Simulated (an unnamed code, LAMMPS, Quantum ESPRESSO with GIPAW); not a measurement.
# Separating shift and quadrupolar coupling in 11B MQMAS of a model borate glass

The model is a borate glass of 29 atoms, B8K6O15, relaxed by DFT; shifts by GIPAW (PBE, against BF3·OEt2), field gradients by PAW. The triple-quantum MAS spectrum is simulated at 18.8 T (256.9 MHz, spin 3/2), sheared, with both axes in ppm so that δ_F1 = δ_iso − (10/17) δ_QIS and the centre of gravity δ_F2 = δ_iso + δ_QIS.

```
ridge  atoms  δ_F1 (ppm)  δ_F2 (ppm)
    1      1       18.87       15.04
    2      1       18.22       14.38
    3      1       17.19       13.76
    4      1       16.62       12.91
    5      1       15.09       11.90
    6      1       13.03       10.26
    7      1       -0.30       -0.43
    8      1       -3.37       -3.53
```

Q: What are the isotropic shift and the quadrupolar product behind each ridge?

δ_iso = (17 δ_F1 + 10 δ_F2) / 27 and δ_QIS = (17/27)(δ_F2 − δ_F1) = −25000 (P_Q/ν0)² ppm, with P_Q = |C_Q| (1 + η²/3)^½.

```
ridge  δ_iso (ppm)  P_Q (MHz)  surroundings in the model  mean bond (Å)  bridge angle (°)
    1         17.5       2.53                       B[3]          1.394               124
    2         16.8       2.53                       B[3]          1.387               134
    3         15.9       2.39                       B[3]          1.397               139
    4         15.2       2.48                       B[3]          1.392               144
    5         13.9       2.30                       B[3]          1.382               136
    6         12.0       2.15                       B[3]          1.380               135
    7         -0.3       0.45                       B[4]          1.487               128
    8         -3.4       0.51                       B[4]          1.485               148
```

The last columns come from the model and can't be read from the spectrum alone. By surroundings the 11B shifts are B[3]: 12.0 to 17.5; B[4]: -3.4 to -0.3 ppm. Over the 6 sites of class B[3], δ_iso rises with the mean bond length, by 2.3 ppm for each 0.01 Å (correlation +0.78; few points, so a rough guide). A cell this small, quenched at 100 K/ps, samples local units but gives no reliable shares of them. Strain and the lack of motion tend to raise the couplings of tetrahedral and modifier sites above measured ones. The k mesh (2×2×2, shifted) is coarse and was not converged for this cell. The reference line of 11B has a scatter of 0.19 ppm.

Wall times in the study that this comes from, which may hold more runs than are used here (PBE, K6B8O15, 29 atoms, k-mesh 2×2×2), on shared hosts:

| program | run | cutoff | hardware | wall time |
| --- | --- | --- | --- | --- |
| unnamed code | SCF and fields at the nuclei | 420 eV | 4 threads of Arm Neoverse V1 | 13 s |

Each time is that of one step. Some steps read the files of earlier runs, which need not all be listed here.

[Logs are printed without paths, hosts, clocks, repeated set-up lines and the standing remarks that a program may print on its own settings, such as how far it seeks lower states.]

[Hosts, paths, dates, database ids (printed as entryN), source tags and the programs' standing remarks are cut or masked in the printed files.]

[Where a shifted k mesh is named, it is that of the shielding runs; field gradients and relaxations by the unnamed code can have run on the unshifted mesh.]

[This study's Quantum ESPRESSO runs used a patched development version (8.0dev).]
